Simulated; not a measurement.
# Calculated records

```cif
data_ga2se3
_symmetry_space_group_name_H-M 'P 1'
_symmetry_Int_Tables_number 1
_cell_length_a 3.7914
_cell_length_b 3.7914
_cell_length_c 42.9413
_cell_angle_alpha 90.000
_cell_angle_beta 90.000
_cell_angle_gamma 120.000
_cell_volume 534.57
loop_
_atom_site_label
_atom_site_type_symbol
_atom_site_fract_x
_atom_site_fract_y
_atom_site_fract_z
_atom_site_occupancy
Se1 Se 0.00000 0.00000 0.42616 1
Ga2 Ga 0.33333 0.66667 0.45304 1
Se3 Se 0.33333 0.66667 0.50757 1
Ga4 Ga 0.66667 0.33333 0.54464 1
Se5 Se 0.00000 0.00000 0.57384 1
_calc_subject 'The alpha-Ga2Se3 ferroelectric layer monolayer under a gate'
_calc_method 'plane-wave DFT, PBE-D3(BJ), built-in PAW (and 1 further level or step)'
_calc_program 'unnamed code'
_calc_settings_of_one_run 'cutoff 420 eV, 42×42×1 k-mesh, Fermi-Dirac occupations, smearing width 0.02585 eV, 1 layers, stack alpha-Ga2Se3 ferroelectric layer monolayer, gates one, above, added electrons 0, PAW set soft 2, distance from the layer to a gate 5 Å'
_calc_cost '12 runs, 48 min in all on 4 threads of Arm Neoverse V1, shared host (the runs of this entry)'
_calc_notes 'Spin-orbit coupling is left out.'
_calc_gap_with_uncharged_gates '1.04 eV'
_calc_gate_voltage_at_10x1e13_holes_per_cm2 '-7.95 V'
_calc_fermi_level_shift_at_10x1e13_holes_per_cm2 '-0.71 eV'
_calc_gate_voltage_at_10x1e13_electrons_per_cm2 '+7.61 V'
_calc_fermi_level_shift_at_10x1e13_electrons_per_cm2 '+0.77 eV'
_calc_total_capacitance_near_8x1e13_holes_per_cm2 '2.15 µF/cm²'
_calc_mean_quantum_capacitance_near_8x1e13_holes_per_cm2 '99 µF/cm²'
```

[Logs are printed without paths, hosts, clocks, repeated set-up lines and the standing remarks that a program may print on its own settings, such as how far it seeks lower states.]

[Hosts, paths, dates, database ids (printed as entryN), source tags and the programs' standing remarks are cut or masked in the printed files.]

[Maps of the electrostatic potential energy from the program leave out the sawtooth potential of an applied field or a dipole correction, so their vacuum need not be flat; planar profiles and work functions include it.]
